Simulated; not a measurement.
## Random alloy of the tetragonal HfO2 with Si on Hf sites line, x = 0.1562 (96 atoms): a reference run and its variants

The cell holds 96 atoms: 27 Hf, 5 Si and 64 O. Cell: a = 10.043 Å, b = 10.043 Å, c = 10.346 Å, α = 90.0°, β = 90.0°, γ = 90.0°. It derives from HfO2 (tetragonal HfO2 with Si on Hf sites) and SiO2, repeated 2×2×2. Tetragonal HfO2 with Si on Hf sites: 96 atoms, 5 of 32 Hf sites given to Si at random, cell and internal coordinates interpolated linearly between the end members (Vegard's rule); not relaxed, displaced by a Gaussian of 0.02 Å. Lattice constants are starting values near those of PBE.

Geometry: as built.

Reference run: Kohn-Sham DFT, PBE, PAW (set soft_2), plane waves, cutoff 420 eV, Γ point, fixed occupations.

```
r.m.s. force component                           : 0.872 eV/Å
pressure                                         : 2.373 GPa
gap (highest filled to lowest empty level) : 2.207 eV
SCF cycles                                       : 10
time                                             : 45 s on 4 threads of Arm Neoverse V1, shared host
```

Q: Estimate how much each variant changes the results, and its time and memory.
- charge -1 (smearing 0.025 eV, spin polarised)
- cutoff 350 eV
- dispersion D3(BJ)
- k-mesh 2×2×2

Each row is set against the plane-wave reference (Kohn-Sham DFT, PBE, PAW (set soft_2), plane waves; r.m.s. force component 0.872 eV/Å). Energies are set beside the reference only for runs with its functional, potentials and electron count. The program adds a Pulay correction for the finite basis to its stress, so pressure follows the cutoff otherwise than in a code without one. Times are for 4 threads of Arm Neoverse V1, shared host. The reference's time includes grids, which some other runs skip.

| run | Δ force, r.m.s. (meV/Å) | share of r.m.s. force (%) | Δ energy (meV/atom) | Δ pressure (GPa) | Δ gap (eV) | cycles | time | host memory (GiB) |
| --- | --- | --- | --- | --- | --- | --- | --- | --- |
| reference | - | - | - | - | - | 10 | 45 s | 2.0 |
| charge -1 (smearing 0.025 eV, spin polarised) | 204 | 23.4 | - | - | - | 18 | 2.1 min | 3.4 |
| cutoff 350 eV | 13.0 | 1.49 | 60.3 | -0.301 | -0.0045 | 10 | 31 s | 1.6 |
| dispersion D3(BJ) | 2.15 | 0.247 | - | -3.51 | 0 | 10 | 41 s | 2.0 |
| k-mesh 2×2×2 | 38.5 | 4.42 | -9.15 | -0.107 | 0.0207 | 10 | 7.5 min | 5.7 |

The change to dispersion D3(BJ) moves the forces by 2.2 meV/Å r.m.s. (0.25 %). Among numerical settings the force difference runs from 13 meV/Å (cutoff 350 eV) to 39 meV/Å (k-mesh 2×2×2). The tighter setting k-mesh 2×2×2 moves forces by 4.4 %, so the reference isn't converged in that respect. 

[Logs are printed without paths, hosts, clocks, repeated set-up lines and the standing remarks that a program may print on its own settings, such as how far it seeks lower states.]

[Hosts, paths, dates, database ids (printed as entryN), source tags and the programs' standing remarks are cut or masked in the printed files.]
